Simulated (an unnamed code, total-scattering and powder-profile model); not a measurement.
**Cell from a noisy scan: CaZn7**

Simulated profile: kinematic lines, pseudo-Voigt shape with a Gaussian part from the instrument and a Lorentzian part 0.9λ/(D cos θ) + 4ε tan θ from the sample; no absorption or asymmetry.

Set-up: Cu Kα1+Kα2 X-rays, λ = 1.5406 Å (Kα1); 5° to 60° in steps of 0.01°; instrument width H² = U tan²θ + V tan θ + W with U = 0.00908, V = -0.00131, W = 0.0074 deg²; strongest peak 10000 counts, Poisson noise, background 0.5 % of it at low angle. The phase is pure CaZn7. A made-up structure: cell and coordinates come from a PBE relaxation of a made-up starting structure. Peaks picked from the smoothed scan:

```csv
2θ (°),height,FWHM (°)
16.802,9.6,0.121
33.966,27.4,0.162
35.792,1.0,0.176
39.765,100.0,0.179
40.796,21.1,0.182
44.404,1.2,0.207
45.457,1.0,0.125
50.158,2.8,0.209
54.096,11.4,0.225
56.264,2.2,0.173
```

Picked widths are read at half the prominence, so those of peaks with close neighbours or at the end of the range are artefacts. Each line has a Kα2 partner, which isn't picked apart here.

**Task.** Index the well-separated peaks and refine the cell.

On hexagonal axes (1/d² = 4(h² + hk + k²)/(3a²) + l²/c²) the peaks free of neighbours at other d are 16.802° = 100, 33.966° = 200, 39.765° = 201, 40.796° = 002, 50.158° = 211, 54.096° = 202, 56.264° = 301. Least squares on the picked positions gives a = 6.0905 Å, c = 4.4203 Å, r.m.s. 0.0029° in 2θ. The other picked peaks are weak, overlap or lie at the end of the range, and are left out of the fit. Where Kα1 and Kα2 aren't resolved the maximum lies above the Kα1 position, which biases the cell low.

The simulation used a = 6.0912 Å, c = 4.4205 Å in P-6m2, with crystallites of 200 nm; 13 lines above 0.2 % of the strongest lie in the range and 10 maxima were picked. The fitted edges miss the true ones by up to 0.0007 Å.

In the true structure no condition holds for general hkl: the lattice is primitive. The space group sets no further condition on zones or rows. Absences alone leave P3, P-3, P312, P321, P3m1, P31m, P-31m, P-3m1, P6, P-6, P6/m, P622, P6mm, P-6m2, P-62m and P6/mmm; intensities must choose among them. The listed lines don't settle it: they also obey conditions that the true group lacks (for one, 00l: l=2n), since the lines that break them are weak, overlapped or out of range. Groups such as P6_3, P6_3/m and P6_322, each with conditions of its own, can't be excluded from this list.

Cost of the run (unnamed code, cell relaxation, PBE, CaZn7, 8 atoms, k-mesh 5×5×6, cutoff 420 eV): 34 s of wall time on 4 threads of Arm Neoverse V1, shared host.

[Logs are printed without paths, hosts, clocks, repeated set-up lines and the standing remarks that a program may print on its own settings, such as how far it seeks lower states.]

[A formula made up here can match a known compound.]
